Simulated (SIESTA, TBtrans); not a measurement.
# 1 layer of graphene between Cu(111) leads, 2.1 Å off each face: electron transport, first of a series, part 2 of 3

How does the conductance change along a series of junctions, the first being 1 layer of graphene between Cu(111) leads, 2.1 Å off each face? The current runs along the third cell vector; the first and last atoms are layers of the leads.

SIESTA 5.4.2 and TBtrans 5.4.2; PBE, numerical atomic orbitals (DZP), PseudoDojo norm-conserving files converted to PSML; Green functions with half-infinite leads (the session's first sound run).

So far. Step 2 (One principal layer of the lead): SIESTA lists orbital radii in bohr. The longest on the lead's atoms, 6.29 bohr, is 3.33 Å, so two such orbitals overlap up to 6.66 Å; the nearest atoms of layers two apart are 8.54 Å apart. The projectors of the pseudopotentials let the Hamiltonian reach a little farther than the overlap. Step 3 (The junction at zero bias, 15 atoms, case layers 1): This run is periodic; the leads' self-energies come in only at the next step.

In doubt: a PseudoDojo file used here is known to give poor structures and forces, which bears on pressures, cells, forces and phonons.

**4. Transmission at zero bias, 15 atoms, case layers 1**

This step: PBE, numerical atomic orbitals (DZP), PseudoDojo norm-conserving files converted to PSML; Hamiltonian of the periodic cell between leads' self-energies (TBtrans 5.4.2).

T(E) comes from the Green function of the saved Hamiltonian with both leads attached, energy by energy.

Input file TBT.fdf:

```
TS.Voltage 0 eV
TBT.HS DEV.TSHS
%block TBT.k
  20 0 0 0.0
  0 20 0 0.0
  0 0 1 0.0
%endblock TBT.k
%block TBT.Contour.line
  from -1.02 eV to 1.02 eV
  delta 0.04 eV
  method mid-rule
%endblock TBT.Contour.line
TBT.T.Bulk true
TBT.DOS.Gf true
TBT.T.Eig 0
TBT.Elecs.Eta 0.0001 eV
%include DEV.fdf
```

On the command line:

```sh
> OMP_NUM_THREADS=1 mpirun -n 4 tbtrans TBT.fdf > s0.tbt0.out
```

The program printed:

```text
[set-up: chosen lines alone; mixer, timer, moment and ruler lines and repeats of a warning are left out throughout]
                           *  WELCOME TO TBtrans  *
reinit: Reading from file TBT.fdf
reinit: System Label: DEV
tbt: Number of transport k-points = 202
tbt: Electronic temperature (reference)             =  300.0000 K
tbt: No applied bias
tbt:           >> Electrodes <<
tbt: >> Left
tbt:   Chemical shift                               =    0.000000 eV
tbt:   Electronic temperature                       =  300.000000 K
tbt:   Electrode self-energy imaginary Eta          =  0.1000E-03 eV
tbt: >> Right
tbt:   Chemical shift                               =    0.000000 eV
tbt:   Electronic temperature                       =  300.000000 K
tbt:   Electrode self-energy imaginary Eta          =  0.1000E-03 eV
ts:              >> TBtrans contour <<
 Left principal cell is perfect!
 Right principal cell is perfect!
Region (9): [A]-device
  [ 4 -- 12 ]
  [ 1 -- 3 ]
  [ 4 -- 6 ]
  [ 13 -- 15 ]
  [ 10 -- 12 ]
Region (4): [TRI] device region
tbt: [memory] sum of electrode and sparse: 5.079 MB
tbt: Estimated file size of DEV.TBT.nc: 10.857 MB
[...]
Currents (ensure entire Fermi function window):
Left -> Right, V [V] / I [A]:  0.00000     V /  0.00000     A
Left -> Right, V [V] / P [W]:  0.00000     V /  0.00000     W
```

It took 53 s on 4 MPI ranks of Arm Neoverse V2, shared host; peak memory 0.19 GiB.

This step gave:

```
transmission at the Fermi level : 0.3228
open channels of the lead       : 0.8022
conductance                     : 0.3230 G₀
conductance per area            : 4.36e14 S/m²
thermopower                     : 0.7357 μV/K
```

One spin. The transmission by energy, zero at the Fermi level:

```csv
energy (eV),transmission
-1.000,0.274
-0.920,0.275
-0.880,0.275
-0.800,0.276
-0.720,0.276
-0.640,0.278
-0.600,0.279
-0.520,0.280
-0.440,0.293
-0.360,0.299
-0.320,0.325
-0.240,0.333
-0.160,0.331
-0.120,0.328
-0.040,0.324
0.000,0.323
0.040,0.322
0.120,0.320
0.160,0.320
0.240,0.320
0.320,0.321
0.360,0.322
0.440,0.325
0.520,0.330
0.600,0.340
0.640,0.348
0.720,0.366
0.800,0.385
0.880,0.402
0.920,0.409
1.000,0.419
```

At the mean Fermi level; k in fractions of b1, b2. Transmission by k, the first 40 of 202 rows:

```csv
k1,k2,weight,t
-0.45,1.55e-17,0.005,0.8509
-0.4,3.71e-17,0.005,0.0877
-0.35,-1.19e-17,0.005,0.4247
-0.3,1.07e-17,0.005,0.5255
-0.25,-3.99e-18,0.005,0.5194
-0.2,1.86e-17,0.005,0.446
-0.15,5.33e-18,0.005,0.2971
-0.1,9.29e-18,0.005,0.05315
-0.05,4.64e-18,0.005,1.27e-10
0,0,0.0025,6.33e-11
0.5,7.98e-18,0.0025,0.5941
-0.45,0.05,0.005,0.7119
-0.4,0.05,0.005,0.09539
-0.35,0.05,0.005,0.2839
-0.3,0.05,0.005,0.4904
-0.25,0.05,0.005,0.5317
-0.2,0.05,0.005,0.496
-0.15,0.05,0.005,0.3968
-0.1,0.05,0.005,0.2214
-0.05,0.05,0.005,5.01e-9
0,0.05,0.005,1.27e-10
0.05,0.05,0.005,1.27e-10
0.1,0.05,0.005,5.01e-9
0.15,0.05,0.005,0.2214
0.2,0.05,0.005,0.3968
0.25,0.05,0.005,0.496
0.3,0.05,0.005,0.5317
0.35,0.05,0.005,0.4904
0.4,0.05,0.005,0.2838
0.45,0.05,0.005,0.09569
0.5,0.05,0.005,0.7114
-0.45,0.1,0.005,0.06176
-0.4,0.1,0.005,0.9584
-0.35,0.1,0.005,0.05199
-0.3,0.1,0.005,0.4007
-0.25,0.1,0.005,0.5178
-0.2,0.1,0.005,0.5275
-0.15,0.1,0.005,0.478
-0.1,0.1,0.005,0.3756
-0.05,0.1,0.005,0.2214
```

Mulliken DOS an atom, one spin over height of the atomic layer and energy from the Fermi level.

Values in states/eV, 22 rows by 8 columns, each cell a mean:
```
0.117 0.132 0.124 0.056 0.121 0.129 0.119 0.113
0.134 0.139 0.125 0.056 0.123 0.136 0.136 0.115
0.157 0.144 0.124 0.051 0.123 0.142 0.161 0.130
0.178 0.142 0.121 0.045 0.122 0.144 0.190 0.175
0.161 0.123 0.113 0.039 0.114 0.127 0.179 0.191
0.126 0.103 0.107 0.035 0.106 0.103 0.133 0.130
0.119 0.099 0.106 0.032 0.105 0.098 0.124 0.119
0.117 0.100 0.107 0.030 0.107 0.098 0.120 0.115
0.120 0.105 0.109 0.029 0.111 0.105 0.124 0.122
0.123 0.113 0.112 0.027 0.116 0.115 0.127 0.129
0.127 0.124 0.116 0.028 0.123 0.130 0.132 0.132
0.135 0.141 0.120 0.027 0.130 0.154 0.144 0.125
0.167 0.173 0.127 0.028 0.139 0.189 0.185 0.132
0.231 0.205 0.129 0.030 0.139 0.210 0.252 0.226
0.155 0.160 0.216 0.125 0.230 0.160 0.168 0.164
0.120 0.116 0.130 0.050 0.142 0.126 0.135 0.138
0.120 0.119 0.098 0.019 0.109 0.128 0.131 0.142
0.123 0.133 0.101 0.018 0.114 0.144 0.133 0.147
0.132 0.163 0.108 0.019 0.124 0.177 0.141 0.153
0.183 0.241 0.120 0.016 0.137 0.257 0.194 0.150
0.274 0.293 0.124 0.016 0.134 0.292 0.296 0.265
0.167 0.191 0.097 0.014 0.102 0.182 0.169 0.165
```
Columns: height of the atomic layer (Å) from 7.36 to 22.1; rows upwards: energy from the Fermi level (eV) from -1 to 1.

One spin. The open channels of the lead by energy, zero at the Fermi level:

energy (eV), open channels of the lead and a bar from the least value:
```
   -1.000      0.617 
   -0.920      0.652 ####
   -0.800      0.682 #######
   -0.720      0.712 ###########
   -0.600      0.712 ###########
   -0.520      0.697 #########
   -0.440      0.727 #############
   -0.320      0.757 ################
   -0.240      0.802 #####################
   -0.160      0.802 #####################
   -0.040      0.802 #####################
    0.000      0.802 #####################
    0.040      0.802 #####################
    0.160      0.787 ####################
    0.240      0.787 ####################
    0.320      0.787 ####################
    0.440      0.817 #######################
    0.520      0.817 #######################
    0.600      0.877 ##############################
    0.720      0.847 ###########################
    0.800      0.847 ###########################
    0.920      0.847 ###########################
    1.000      0.832 #########################
```

One spin; device region. Density of states, device against energy, zero at the Fermi level; read off at these points:

```csv
energy (eV),"density of states, device (states/eV)"
-1.000,1.03
-0.920,1.32
-0.880,1.94
-0.800,1.32
-0.720,1.07
-0.600,0.925
-0.520,0.864
-0.440,0.886
-0.360,2.19
-0.320,1.10
-0.240,1.59
-0.160,1.22
-0.040,0.994
0.000,0.965
0.040,0.945
0.160,0.879
0.240,0.850
0.320,0.826
0.440,0.863
0.520,0.881
0.600,1.13
0.640,1.19
0.720,1.14
0.800,1.07
0.920,0.996
1.000,0.951
```

The conductance is 0.323 G0. By hand: With G0 = 2e²/h = 77.48 µS, G = 0.323 × 77.48 µS = 25.0 µS, a resistance of 40.0 kΩ a cell. Mott's formula S = −(π²k²T/3e) d ln T/dE has the factor 7.33 µV/K × eV at 300 K; T(−0.05 eV) = 0.3246 and T(+0.05 eV) = 0.3214 give a slope of -0.0977 per eV and S ≈ 0.716 µV/K, against 0.736 from the full integral. Per area that is a resistance of 0.00229 Ω µm², or 1.37 fΩ m² once the contact resistance of the lead's 0.8022 channels (thermal mean) is taken off.

**5. The junction at zero bias, 18 atoms, case layers 2**

This step: PBE, numerical atomic orbitals (DZP), PseudoDojo norm-conserving files converted to PSML; periodic run of the junction (SIESTA 5.4.2).

System of this step: 2 layers of graphene between Cu(111) leads, 2.1 Å off each face. The cell holds 18 atoms: 14 Cu and 4 C. Cell: a = 2.574 Å, b = 2.574 Å, c = 34.850 Å, α = 90.0°, β = 90.0°, γ = 60.0°. Regions: left electrode layer, 3 atoms (3 Cu); scattering region, 12 atoms (8 Cu and 4 C); right electrode layer, 3 atoms (3 Cu). The structure's axis is c.

Changed here: layers 2.

Input file DEV.fdf:

```
SystemLabel DEV
NumberOfAtoms 18
NumberOfSpecies 2
%block ChemicalSpeciesLabel
  1 29 Cu
  2 6 C
%endblock ChemicalSpeciesLabel
LatticeConstant 1.0 Ang
%block LatticeVectors
  2.573869 0.000000 0.000000
  1.286934 2.229036 0.000000
  0.000000 0.000000 34.850215
%endblock LatticeVectors
AtomicCoordinatesFormat Ang
%block AtomicCoordinatesAndAtomicSpecies
  0.000000 0.000000 1.050777 1
  1.286934 0.743012 3.152332 1
  2.573869 1.486024 5.253887 1
  0.000000 0.000000 7.355442 1
  1.286934 0.743012 9.456997 1
  2.573869 1.486024 11.558552 1
  2.573869 1.486024 13.658552 2
  0.000000 0.000000 13.658552 2
  1.286934 0.743012 16.988552 2
  2.573869 1.486024 16.988552 2
  1.286934 0.743012 19.088552 1
  2.573869 1.486024 21.190107 1
  0.000000 0.000000 23.291662 1
  1.286934 0.743012 25.393217 1
  2.573869 1.486024 27.494772 1
  0.000000 0.000000 29.596327 1
  1.286934 0.743012 31.697882 1
  2.573869 1.486024 33.799437 1
%endblock AtomicCoordinatesAndAtomicSpecies
XC.Functional GGA
XC.Authors PBE
PAO.BasisSize DZP
PAO.EnergyShift 0.01 Ry
PAO.SplitNorm 0.15
Mesh.Cutoff 300 Ry
ElectronicTemperature 300 K
Spin non-polarized
MaxSCFIterations 200
SCF.MustConverge true
SCF.DM.Tolerance 0.0001
SCF.H.Tolerance 0.001 eV
SCF.Mixer.Method Pulay
SCF.Mixer.Weight 0.05
SCF.Mixer.History 10
WriteMullikenPop 1
%block kgrid.MonkhorstPack
  10 0 0 0.0
  0 10 0 0.0
  0 0 2 0.0
%endblock kgrid.MonkhorstPack
%block TS.Elecs
  Left
  Right
%endblock TS.Elecs
%block TS.Elec.Left
  HS ELEC.TSHS
  DM-init bulk
  chemical-potential Left
  semi-inf-direction -A3
  electrode-position 1
  bulk true
  Eta 0.0001 eV
  Out-of-core true
  tbt.Out-of-core false
%endblock TS.Elec.Left
%block TS.Elec.Right
  HS ELEC.TSHS
  DM-init bulk
  chemical-potential Right
  semi-inf-direction +A3
  electrode-position end -1
  bulk true
  Eta 0.0001 eV
  Out-of-core true
  tbt.Out-of-core false
%endblock TS.Elec.Right
%block TS.ChemPots
  Left
  Right
%endblock TS.ChemPots
%block TS.ChemPot.Left
  mu V/2
  contour.eq
    begin
      C-Left
      T-Left
    end
%endblock TS.ChemPot.Left
%block TS.Contour.C-Left
  part circle
  from -130.0 eV + V/2 to -10 kT + V/2
  points 40
  method g-legendre
%endblock TS.Contour.C-Left
%block TS.Contour.T-Left
  part tail
  from prev to inf
  points 10
  method g-fermi
%endblock TS.Contour.T-Left
%block TS.ChemPot.Right
  mu -V/2
  contour.eq
    begin
      C-Right
      T-Right
    end
%endblock TS.ChemPot.Right
%block TS.Contour.C-Right
  part circle
  from -130.0 eV - V/2 to -10 kT - V/2
  points 40
  method g-legendre
%endblock TS.Contour.C-Right
%block TS.Contour.T-Right
  part tail
  from prev to inf
  points 10
  method g-fermi
%endblock TS.Contour.T-Right
TS.Elecs.Neglect.Principal true
TS.Contours.Eq.Pole 2.5 eV
%block TS.Contours.nEq
  neq
%endblock TS.Contours.nEq
%block TS.Contour.nEq.neq
  part line
  from -|V|/2 - 5 kT to |V|/2 + 5 kT
  delta 0.02 eV
  method mid-rule
%endblock TS.Contour.nEq.neq
Diag.ParallelOverK true
SaveElectrostaticPotential true
DM.UseSaveDM true
SolutionMethod diagon
TS.HS.Save true
```

On the command line:

```sh
> OMP_NUM_THREADS=1 mpirun -n 4 siesta DEV.fdf > s1.scf0.out
```

The program printed:

```text
[...]
initatomlists: Number of atoms, orbitals, and projectors:     18   318   284
siesta: k-grid: Number of k-points = 116
Attempting to read DM from file... Failed...
InitMesh: MESH = 24 x 24 x 384 = 221184
[...]
iscf     Eharris(eV)        E_KS(eV)     FreeEng(eV)     dDmax    Ef(eV) dHmax(eV)
[...]
scf:   28   -72869.616431   -72869.616431   -72869.634462  0.000159 -1.458115  0.008718
   scf:   29   -72869.616427   -72869.616429   -72869.634469  0.000316 -1.458287  0.003988
   scf:   30   -72869.616424   -72869.616427   -72869.634470  0.000112 -1.458281  0.001581
   scf:   31   -72869.616426   -72869.616426   -72869.634471  0.000055 -1.458236  0.000794
[...]
SCF Convergence by DM+H criterion
max |DM_out - DM_in|         :     0.0000549760
max |H_out - H_in|      (eV) :     0.0007943082
SCF cycle converged after 31 iterations
siesta:         Total =  -72869.616426
siesta:         Fermi =      -1.458236
Job completed
```

Run time: 1.9 min. Hardware: 4 MPI ranks; peak memory 0.89 GiB.

Counted from each run's Fermi level, the end layer's on-site energies lie 0.035 eV from those of the bulk electrode, a small step on average. The largest force on an atom between the electrode layers is 1.0 eV/Å, so this geometry lies well off its minimum at this level.

**6. Transmission at zero bias, 18 atoms, case layers 2**

This step: PBE, numerical atomic orbitals (DZP), PseudoDojo norm-conserving files converted to PSML; Hamiltonian of the periodic cell between leads' self-energies (TBtrans 5.4.2).

TBT.fdf is that of step 4.

On the command line:

```sh
> OMP_NUM_THREADS=1 mpirun -n 4 tbtrans TBT.fdf > s1.tbt0.out
```

The program printed:

```text
[set-up: chosen lines alone; mixer, timer, moment and ruler lines and repeats of a warning are left out throughout]
                           *  WELCOME TO TBtrans  *
reinit: Reading from file TBT.fdf
reinit: System Label: DEV
tbt: Number of transport k-points = 202
tbt: Electronic temperature (reference)             =  300.0000 K
tbt: No applied bias
tbt:           >> Electrodes <<
tbt: >> Left
tbt:   Chemical shift                               =    0.000000 eV
tbt:   Electronic temperature                       =  300.000000 K
[...]
tbt:   Electronic temperature                       =  300.000000 K
tbt:   Electrode self-energy imaginary Eta          =  0.1000E-03 eV
ts:              >> TBtrans contour <<
 Left principal cell is perfect!
 Right principal cell is perfect!
Region (12): [A]-device
  [ 4 -- 15 ]
  [ 1 -- 3 ]
  [ 4 -- 6 ]
  [ 16 -- 18 ]
  [ 13 -- 15 ]
Region (6): [TRI] device region
tbt: [memory] sum of electrode and sparse: 5.799 MB
tbt: Estimated file size of DEV.TBT.nc: 12.626 MB
[...]
Currents (ensure entire Fermi function window):
Left -> Right, V [V] / I [A]:  0.00000     V /  0.00000     A
Left -> Right, V [V] / P [W]:  0.00000     V /  0.00000     W
```

Elapsed: 55 s, on 4 MPI ranks; peak memory 0.2 GiB.

One spin. Table of transmission by energy, zero at the Fermi level:

energy (eV), transmission and a bar from the least value:
```
   -1.000     0.0107 
   -0.920     0.0113 
   -0.800     0.0122 #
   -0.720     0.0150 ###
   -0.600     0.0175 #####
   -0.520     0.0205 #######
   -0.440     0.0265 ###########
   -0.320     0.0309 ##############
   -0.240     0.0299 ##############
   -0.160     0.0280 ############
   -0.040     0.0251 ##########
    0.000     0.0244 ##########
    0.040     0.0238 #########
    0.160     0.0226 ########
    0.240     0.0228 #########
    0.320     0.0237 #########
    0.440     0.0262 ###########
    0.520     0.0284 #############
    0.600     0.0315 ###############
    0.720     0.0389 ####################
    0.800     0.0429 #######################
    0.920     0.0483 ##########################
    1.000     0.0533 ##############################
```

The conductance is 0.0245 G0, 0.076 times that of the case layers 1. The thermopower is positive, since T(E) falls through the Fermi level. Per area that is a resistance of 0.0303 Ω µm².

**7. The junction at zero bias, 19 atoms, case layers 3**

This step: PBE, numerical atomic orbitals (DZP), PseudoDojo norm-conserving files converted to PSML; periodic run of the junction (SIESTA 5.4.2).

System of this step: 3 layers of graphene between Cu(111) leads, 2.1 Å off each face. The cell holds 19 atoms: 13 Cu and 6 C. Its edges and angles: a = 2.574 Å, b = 2.574 Å, c = 36.079 Å, α = 90.0°, β = 90.0°, γ = 60.0°. Regions: left electrode layer, 3 atoms (3 Cu); scattering region, 13 atoms (7 Cu and 6 C); right electrode layer, 3 atoms (3 Cu). The structure's axis is c.

Changed here: layers 3.

DEV.fdf, as its differences from that of step 5:

```diff
@@ -1,3 +1,3 @@
 SystemLabel DEV
-NumberOfAtoms 18
+NumberOfAtoms 19
 NumberOfSpecies 2
@@ -11,3 +11,3 @@
   1.286934 2.229036 0.000000
-  0.000000 0.000000 34.850215
+  0.000000 0.000000 36.078660
 %endblock LatticeVectors
@@ -25,10 +25,11 @@
   2.573869 1.486024 16.988552 2
-  1.286934 0.743012 19.088552 1
-  2.573869 1.486024 21.190107 1
-  0.000000 0.000000 23.291662 1
-  1.286934 0.743012 25.393217 1
-  2.573869 1.486024 27.494772 1
-  0.000000 0.000000 29.596327 1
-  1.286934 0.743012 31.697882 1
-  2.573869 1.486024 33.799437 1
+  2.573869 1.486024 20.318552 2
+  0.000000 0.000000 20.318552 2
+  2.573869 1.486024 22.418552 1
+  0.000000 0.000000 24.520107 1
+  1.286934 0.743012 26.621662 1
+  2.573869 1.486024 28.723217 1
+  0.000000 0.000000 30.824772 1
+  1.286934 0.743012 32.926327 1
+  2.573869 1.486024 35.027882 1
 %endblock AtomicCoordinatesAndAtomicSpecies
```

On the command line:

```sh
> OMP_NUM_THREADS=1 mpirun -n 4 siesta DEV.fdf > s2.scf0.out
```

The program printed:

```text
[...]
initatomlists: Number of atoms, orbitals, and projectors:     19   325   282
siesta: k-grid: Number of k-points = 116
Attempting to read DM from file... Failed...
InitMesh: MESH = 24 x 24 x 384 = 221184
[...]
iscf     Eharris(eV)        E_KS(eV)     FreeEng(eV)     dDmax    Ef(eV) dHmax(eV)
[...]
scf:   29   -68038.455913   -68038.455910   -68038.467298  0.000216 -1.709539  0.003606
   scf:   30   -68038.455916   -68038.455913   -68038.467300  0.000077 -1.709817  0.002536
   scf:   31   -68038.455914   -68038.455914   -68038.467300  0.000033 -1.709966  0.001163
   scf:   32   -68038.455915   -68038.455914   -68038.467300  0.000062 -1.709942  0.000926
[...]
SCF Convergence by DM+H criterion
max |DM_out - DM_in|         :     0.0000622693
max |H_out - H_in|      (eV) :     0.0009256789
SCF cycle converged after 32 iterations
siesta:         Total =  -68038.455914
siesta:         Fermi =      -1.709942
Job completed
```

The job ended after 2 min (4 MPI ranks; peak memory 0.9 GiB).

Counted from each run's Fermi level, the end layer's on-site energies lie 0.018 eV from those of the bulk electrode, a small step on average. The largest force on an atom between the electrode layers is 1.0 eV/Å, so this geometry lies well off its minimum at this level.

**8. T(E) at 0 V, 19 atoms, case layers 3**

This step: PBE, numerical atomic orbitals (DZP), PseudoDojo norm-conserving files converted to PSML; Hamiltonian of the periodic cell between leads' self-energies (TBtrans 5.4.2).

TBT.fdf is that of step 6.

On the command line:

```sh
> OMP_NUM_THREADS=1 mpirun -n 4 tbtrans TBT.fdf > s2.tbt0.out
```

The program printed:

```text
[set-up: chosen lines alone; mixer, timer, moment and ruler lines and repeats of a warning are left out throughout]
                           *  WELCOME TO TBtrans  *
reinit: Reading from file TBT.fdf
reinit: System Label: DEV
tbt: Number of transport k-points = 202
tbt: Electronic temperature (reference)             =  300.0000 K
tbt: No applied bias
tbt:           >> Electrodes <<
tbt: >> Left
tbt:   Chemical shift                               =    0.000000 eV
tbt:   Electronic temperature                       =  300.000000 K
[...]
tbt:   Electronic temperature                       =  300.000000 K
tbt:   Electrode self-energy imaginary Eta          =  0.1000E-03 eV
ts:              >> TBtrans contour <<
 Left principal cell is perfect!
 Right principal cell is perfect!
Region (13): [A]-device
  [ 4 -- 16 ]
  [ 1 -- 3 ]
  [ 4 -- 6 ]
  [ 17 -- 19 ]
  [ 14 -- 16 ]
Region (5): [TRI] device region
tbt: [memory] sum of electrode and sparse: 6.018 MB
tbt: Estimated file size of DEV.TBT.nc: 12.901 MB
[...]
Currents (ensure entire Fermi function window):
Left -> Right, V [V] / I [A]:  0.00000     V /  0.00000     A
Left -> Right, V [V] / P [W]:  0.00000     V /  0.00000     W
```

Run time: 55 s. Hardware: 4 MPI ranks; peak memory 0.2 GiB.

One spin. Table of transmission by energy, zero at the Fermi level:

energy (eV), transmission and a bar:
```
   -1.000    0.00047 #
   -0.960    0.00048 #
   -0.880    0.00052 #
   -0.840    0.00053 #
   -0.800    0.00054 #
   -0.720    0.00080 ###
   -0.680    0.00085 ####
   -0.640    0.00091 ####
   -0.560    0.00107 #####
   -0.520    0.00118 ######
   -0.440    0.00162 #########
   -0.400    0.00173 ##########
   -0.360    0.00176 ##########
   -0.280    0.00153 ########
   -0.240    0.00132 #######
   -0.200    0.00111 #####
   -0.120    0.00078 ###
   -0.080    0.00066 ##
   -0.040    0.00060 ##
    0.000    0.00055 #
    0.040    0.00050 #
    0.080    0.00045 #
    0.120    0.00042 
    0.200    0.00037 
    0.240    0.00036 
    0.280    0.00035 
    0.360    0.00036 
    0.400    0.00037 
    0.440    0.00039 
    0.520    0.00046 #
    0.560    0.00051 #
    0.640    0.00095 ####
    0.680    0.00110 #####
    0.720    0.00124 ######
    0.800    0.00164 #########
    0.840    0.00192 ###########
    0.880    0.00228 ##############
    0.960    0.00342 ######################
    1.000    0.00453 ##############################
```

The conductance is 5.5e-4 G0, 0.0017 times that of the case layers 1. The thermopower is positive, since T(E) falls through the Fermi level. Per area that is a resistance of 1.34 Ω µm².

[end of part 2 of 3]

[Logs are printed without paths, hosts, clocks, repeated set-up lines and the standing remarks that a program may print on its own settings, such as how far it seeks lower states.]

[Hosts, paths, dates, database ids (printed as entryN), source tags and the programs' standing remarks are cut or masked in the printed files.]

[The hand estimate by Mott's formula is printed only where it lies within 25 % of the full integral.]
